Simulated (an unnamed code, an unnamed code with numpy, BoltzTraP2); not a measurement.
# Cu3SF (invented, antiperovskite type): Seebeck coefficient, 600 K against p-type doping, fitted and tested on a withheld row

System: Cu3SF (invented, antiperovskite type), 1 F, 1 S and 3 Cu in the cell, space group Pm-3m. Cell as run: a = 4.236, b = 4.236, c = 4.236 Å, angles 90.0, 90.0, 90.0°, 5 atoms. From the study “Band extrema and thermoelectric coefficients of Cu3SF (invented, antiperovskite type)”.

Method: DFT PBEsol, scalar-relativistic, plane waves, PAW (unnamed code). Settings shared by all rows: cutoff 420 eV. Semilocal functionals usually give gaps that are too small, and light masses that are too light along with them. The structure was built on a prototype and is not known to exist; its stability against other structures was not tested. Without spin–orbit coupling the valence top is threefold; the coupling would split off one band and change the heavy-hole masses.

Boltzmann transport in rigid bands with a constant relaxation time, without phonon drag. Mean of the diagonal.

Results; the value marked ? is withheld:

| p-type doping (cm⁻³) | Seebeck coefficient, 600 K (μV/K) |
| --- | --- |
| 1.000e17 | 1050.2 |
| 1.000e18 | ? |
| 3.000e18 | 757.1 |
| 1.000e19 | 653.4 |
| 3.000e19 | 558.9 |
| 1.000e20 | 455.7 |
| 3.000e20 | 362.6 |
| 1.000e21 | 263.9 |

Fit the rows given and predict the Seebeck coefficient, 600 K at p-type doping = 1.000e18 cm⁻³.

**Law.** For a non-degenerate semiconductor the Seebeck coefficient moves by (k/e) ln 10 = 198 μV/K for each decade of carriers, a straight line in log10 n. Only rows with |S| over 200 μV/K (a picked bound, near the onset of degeneracy) and past any maximum of |S| are used. In symbols, S = c0 + c1 log10 n, with Seebeck coefficient, 600 K in μV/K.

**Fit.** Least squares on 7 rows: the means are 19.3473 for log10 n and 585.971 for the value; the sums about the means are Sxx = 10.8383 and Sxy = -2135.2. So c1 = Sxy/Sxx = -197.005 and c0 = 585.971 − c1 × 19.3473 = 4397.48.

| p-type doping (cm⁻³) | log10 n | computed | fit | computed − fit |
| --- | --- | --- | --- | --- |
| 1.000e17 | 17 | 1050.2 | 1048.39 | 1.81 |
| 3.000e18 | 18.477 | 757.1 | 757.42 | -0.32 |
| 1.000e19 | 19 | 653.4 | 654.38 | -0.98 |
| 3.000e19 | 19.477 | 558.9 | 560.41 | -1.51 |
| 1.000e20 | 20 | 455.7 | 457.38 | -1.68 |
| 3.000e20 | 20.477 | 362.6 | 363.41 | -0.81 |
| 1.000e21 | 21 | 263.9 | 260.38 | 3.52 |

The slope is -197 μV/K a decade, 99 % of the non-degenerate 198.

**Prediction.** At p-type doping = 1.000e18 cm⁻³, log10 n = 18, so the law predicts 851.39 μV/K. The computed value is 851.8 μV/K, 0.41 above the prediction (under 0.1 % of it). The row lies between fitted rows, so this is an interpolation. The miss is smaller than the rms residual of the fit, 1.79.

Wall times in the study that this comes from, which may hold more runs than are used here (unnamed code, PBEsol, Cu3SF, 5 atoms, cutoff 420 eV), all on 4 threads of Intel Xeon Platinum 8488C (Sapphire Rapids), shared host:

| run | k-mesh | dense mesh | runs | wall time |
| --- | --- | --- | --- | --- |
| SCF | 4×4×4 | – | 1 | 0.88 s |
| cell relaxation | 4×4×4 | – | 1 | 6.5 s |
| cell relaxation | 6×6×6 | – | 2 | 1.8 to 3.6 s each |
| SCF | 6×6×6 | – | 1 | 0.89 s |
| SCF, dense-mesh levels and bands, from a saved state | 6×6×6 | 12×12×12 | 1 | 2.9 s |
| SCF and states at listed k-points, from a saved state | 6×6×6 | – | 1 | 3.7 s |

[Hosts, paths, dates, database ids (printed as entryN), source tags and the programs' standing remarks are cut or masked in the printed files.]
